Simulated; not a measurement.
# Simulated STM of Cu(331), part 2 of 2

Aim: Tersoff-Hamann images and vacuum spectra of Cu(331).

Plane-wave DFT, PBE, built-in PAW (the session's first sound run).

So far, work function, upper face (eV): step 2 (relaxation) 4.44; step 3 (band densities for the images) 4.40.

## (4) Another functional: hamiltonian.xc = "lda"

This step: plane-wave DFT, LDA, built-in PAW; Tersoff-Hamann images, but for the change named below.

The geometry is kept and the functional is LDA; other changes against the main runs: but for the change named below files.

input.yaml reads:

```yaml
crystal:
  lattice:
    - [2.55265548, 0.0, 0.0]
    - [-1.27632774, 5.56338364, 0.0]
    - [0.0, 0.0, 25.2819079927]
  atoms:
    - { symbol: Cu, position: [0.05263158, 0.10526316, 0.3362088021] }
    - { symbol: Cu, position: [0.736842105, 0.47368421, 0.3689670416] }
    - { symbol: Cu, position: [0.42105263, 0.84210526, 0.4017252812] }
    - { symbol: Cu, position: [0.1064506069, 0.2117974921, 0.4344273358] }
    - { symbol: Cu, position: [0.7918195835, 0.5819909583, 0.467695999] }
    - { symbol: Cu, position: [0.4774224742, 0.9522617665, 0.5007827676] }
    - { symbol: Cu, position: [0.161719236, 0.3201700215, 0.5336530998] }
    - { symbol: Cu, position: [0.8470347506, 0.6904315545, 0.5660795849] }
    - { symbol: Cu, position: [0.5349197332, 0.065305733, 0.6009783828] }
    - { symbol: Cu, position: [0.21530915, 0.4258474121, 0.6331445067] }
    - { symbol: Cu, position: [0.8994031144, 0.7935509246, 0.6612032933] }
kpoints:
  mp_grid: { grid: [24, 12, 1] }
hamiltonian:
  xc: lda
scf:
  occupations: { method: fermi_dirac, width: 0.05 }
  convergence: { dr2_threshold: 1.0e-09 }
  n_extra_bands: 23
efield:
  axis: 3
  dipole_correction: true
  ramp_position: 0.97
  ramp_width: 0.06
output:
  band_densities: [{ e_range: [-0.5, 0] }, { e_range: [0, 0.5] }]
  write_potential: true
  write_density: true
  volumetric_format: npy
```

The run is started by

```sh
> dft run input.yaml --threads 4 --pin off --max-ram 6144MiB --backend cpu --events-out ev --progress --plain --runs-dir out
```

Elapsed: 4 min, on 4 threads of Intel Xeon Platinum 8375C at 2.90GHz (Ice Lake), shared host; peak memory 6.1 GiB; 16 min of CPU time.

This step gave:

```yaml
energy_at_zero_smearing: -72108.7392 eV
work_function_upper_face: 4.760 eV
work_function_lower_face: 4.726 eV
dipole_along_the_normal: -0.002672 e·Å
decay_constant_at_minus_0p5_v: 1.240 Å⁻¹
decay_constant_at_plus_0p5_v: 1.123 Å⁻¹
step_between_the_vacuum_levels: 0.03404 eV
```

Tip height over the top atom over a1 and a2. Constant current at the density 1.450e-05 e/Å^3, sample bias -0.5 V.

Ten even steps from '_' (3.21 Å) to '@' (3.67 Å):
```
####################################
%%%%%%%%%%%%%%%%%%%%%%%%%%%%%%%%%%%%
@@@@@@@@@@@@@@@@@@@@@@@@@@@@@@@@@@@@
@@@@@@@@@@@@@@@@@@@@@@@@@@@@@@@@@@@@
@@@@@@@@@@@@@@@@@@@@@@@@@@@@@@@@@@@@
@@@@@@@@@@@@@@@@@@@@@@@@@@@@@@@@@@@@
@@@@@@@@@@@@@@@@@@@@@@@@@@@@@@@@@@@@
%%%%%%%%%%%%%%%%%%%%%%%%%%%%%%%%%%%%
####################################
++++++++++++++++++++++++++++++++++++
====================================
::::::::::::::::::::::::::::::::::::
....................................
____________________________________
____________________________________
____________________________________
....................................
::::::::::::::::::::::::::::::::::::
====================================
++++++++++++++++++++++++++++++++++++
```
Columns: a1 from 0 to 0.944; rows upwards: a2 from 0 to 0.95.

Tip height over the top atom over a1 and a2. Constant current at the density 6.445e-05 e/Å^3, sample bias +0.5 V.

Ten even steps from '_' (3.15 Å) to '@' (3.70 Å):
```
######************************######
%%%%%%%%%%%%%%%%%%%%%%%%%%%%%%%%%%%%
@@@@@@@@@@@@@@@@@@@@@@@@@@@@@@@@@@@@
@@@@@@@@@@@@@@@@@@@@@@@@@@@@@@@@@@@@
@@@@@@@@@@@@@@@@@@@@@@@@@@@@@@@@@@@@
@@@@@@@@@@@@@@@@@@@@@@@@@@@@@@@@@@@@
@@@@@@@@@@@@@@@@@@@@@@@@@@@@@@@@@@@@
%%%%%%%%%%%%%%%%%%%%%%%%%%%%%%%%%%%%
####################################
************************************
++++++++++++++++++++++++++++++++++++
------------------------------------
::::::::::::::::::::::::::::::::::::
____________________________________
____________________________________
____________________________________
____________________________________
::::::::::::::::::::::::::::::::::::
------------------------------------
++++++++++++++++++++++++++++++++++++
```
Columns: a1 from 0 to 0.944; rows upwards: a2 from 0 to 0.95.

The work function comes to 4.76 eV, +0.36 eV from the first level.

## (5) Another functional: hamiltonian.xc = "rpbe"

This step: plane-wave DFT, RPBE, built-in PAW; Tersoff-Hamann images, but for the change named below.

The geometry is kept and the functional is RPBE; other changes against the main runs: but for the change named below files.

input.yaml, as its differences from that of step 4:

```diff
@@ -20,3 +20,3 @@
 hamiltonian:
-  xc: lda
+  xc: rpbe
 scf:
```

It took 3.8 min on 4 threads; peak memory 6.1 GiB.

This step gave:

```
energy at zero smearing        : -72931.6002 eV
work function, upper face      : 4.231 eV
work function, lower face      : 4.198 eV
dipole along the normal        : -0.002576 e·Å
decay constant at -0.5 V       : 1.157 Å⁻¹
decay constant at +0.5 V       : 1.039 Å⁻¹
step between the vacuum levels : 0.03282 eV
```

Tip height over the top atom over a1 and a2. Constant current at the density 2.008e-05 e/Å^3, sample bias -0.5 V.

Ten even steps from '0' (3.21 Å) to '9' (3.68 Å):
```
777777777777777777
888888888888888888
999999999999999999
999999999999999999
999999999999999999
999999999999999999
999999999999999999
888888888888888888
777777777777777777
555555555555555555
444444444444444444
222222222222222222
111111111111111111
000000000000000000
000000000000000000
000000000000000000
111111111111111111
222222222222222222
444444444444444444
666555555555555566
```
Columns: a1 from 0 to 0.944; rows upwards: a2 from 0 to 0.95.

Tip height over the top atom over a1 and a2. Constant current at the density 9.217e-05 e/Å^3, sample bias +0.5 V.

Ten even steps from '0' (3.13 Å) to '9' (3.71 Å):
```
777777666666677777
888888888888888888
999999999999999999
999999999999999999
999999999999999999
999999999999999999
999999999999999999
888888888888888888
777777777777777777
666666666666666666
555555555555555555
333333333333333333
222222222222222222
111111111100001111
000000000000000000
000000000000000000
000000000000000000
222222222222222222
333333333333333333
555555555555555555
```
Columns: a1 from 0 to 0.944; rows upwards: a2 from 0 to 0.95.

The work function comes to 4.23 eV, -0.17 eV from the first level.

## (6) Varying the input

This step: plane-wave DFT, PBE, built-in PAW; Tersoff-Hamann images.

A run with a changed input: it repeats the earlier run that gave the images with kpoints.mp_grid.grid from [24, 12, 1] to [6, 3, 1]; its output block differs too.

input.yaml, as its differences from that of step 5:

```diff
@@ -18,5 +18,5 @@
 kpoints:
-  mp_grid: { grid: [24, 12, 1] }
+  mp_grid: { grid: [6, 3, 1] }
 hamiltonian:
-  xc: rpbe
+  xc: pbe
 scf:
```

It took 15 s on 4 threads; peak memory 1.4 GiB; 59 s of CPU time.

| quantity | this run | earlier run | difference |
| --- | --- | --- | --- |
| work function, upper face (eV) | 4.397 | 4.404 | -0.0073 |
| work function, lower face (eV) | 4.364 | 4.372 | -0.0073 |
| dipole along the normal (e·Å) | -0.002564 | -0.002562 | -1.9e-6 |
| decay constant at -0.5 V (Å⁻¹) | 1.226 | 1.187 | 0.039 |
| corrugation at -0.5 V, setpoint from 3.5 Å (Å) | 0.4905 | 0.4699 | 0.021 |
| decay constant at +0.5 V (Å⁻¹) | 1.080 | 1.069 | 0.011 |
| corrugation at +0.5 V, setpoint from 3.5 Å (Å) | 0.5589 | 0.5726 | -0.014 |

What moves beyond 0.01 in its unit (for the dipole 0.5 % and 5e-5 e·Å, for corrugations under 0.1 Å a tenth of their size): decay constant at -0.5 V (+0.0393 Å⁻¹), corrugation at -0.5 V, setpoint from 3.5 Å (+0.0206 Å), corrugation at +0.5 V, setpoint from 3.5 Å (-0.0136 Å) and decay constant at +0.5 V (+0.0109 Å⁻¹).

The change shows in the results, which are not taken further.

## (7) Varying the input

Another changed input: it repeats the earlier run that gave the images with kpoints.mp_grid.grid from [24, 12, 1] to [36, 18, 1] and accuracy to low; its output block differs too.

input.yaml, as its differences from that of step 6:

```diff
@@ -18,3 +18,3 @@
 kpoints:
-  mp_grid: { grid: [6, 3, 1] }
+  mp_grid: { grid: [36, 18, 1] }
 hamiltonian:
@@ -35 +35,2 @@
   volumetric_format: npy
+accuracy: low
```

The job ended after 9.5 min (4 threads; peak memory 5.9 GiB; 33 min of CPU time).

| quantity | this run | earlier run | difference |
| --- | --- | --- | --- |
| work function, upper face (eV) | 4.404 | 4.404 | -5.1e-4 |
| work function, lower face (eV) | 4.371 | 4.372 | -4.0e-4 |
| dipole along the normal (e·Å) | -0.002553 | -0.002562 | 8.7e-6 |
| decay constant at -0.5 V (Å⁻¹) | 1.163 | 1.187 | -0.024 |
| corrugation at -0.5 V, setpoint from 3.5 Å (Å) | 0.4815 | 0.4699 | 0.012 |
| decay constant at +0.5 V (Å⁻¹) | 1.068 | 1.069 | -7.2e-4 |
| corrugation at +0.5 V, setpoint from 3.5 Å (Å) | 0.5650 | 0.5726 | -0.0076 |

What moves beyond 0.01 in its unit (for the dipole 0.5 % and 5e-5 e·Å, for corrugations under 0.1 Å a tenth of their size): decay constant at -0.5 V (-0.0237 Å⁻¹) and corrugation at -0.5 V, setpoint from 3.5 Å (+0.0117 Å).

The change shows in the results, which are not taken further.

## (8) Outcome

| Quantity | Value |
| --- | --- |
| work function | 4.40 eV |
| filled states, sample bias -0.1 V, setpoint the mean density at 3.5 Å | corrugation 0.46 Å, highest over Cu |
| filled states, sample bias -0.5 V, setpoint the mean density at 3.5 Å | corrugation 0.47 Å, highest over Cu |
| filled states, sample bias -1 V, setpoint the mean density at 3.5 Å | corrugation 0.41 Å, highest over Cu |
| empty states, sample bias +0.1 V, setpoint the mean density at 3.5 Å | corrugation 0.58 Å, highest over Cu |
| empty states, sample bias +0.5 V, setpoint the mean density at 3.5 Å | corrugation 0.57 Å, highest over Cu |
| empty states, sample bias +1 V, setpoint the mean density at 3.5 Å | corrugation 0.54 Å, highest over Cu |

**Reading.** The bright spots lie over Cu in the filled states and over Cu in the empty states, with corrugations from 0.41 to 0.58 Å. Between 3 and 5 Å the density falls as exp(−2κz) with κ from 1.07 to 1.20 Å⁻¹, so the current drops by a factor of 8.4 to 11 per ångström. On this stepped face the corrugation is mostly the profile of the step. Windows of 0.1 eV or less hold few states of the mesh, so their images are sensitive to sampling. The Tersoff-Hamann model takes an s-wave tip and leaves out forces between tip and sample. The in-plane cell was held at the value typed in, not relaxed.

[Logs are printed without paths, hosts, clocks, repeated set-up lines and the standing remarks that a program may print on its own settings, such as how far it seeks lower states.]

[Hosts, paths, dates, database ids (printed as entryN), source tags and the programs' standing remarks are cut or masked in the printed files.]
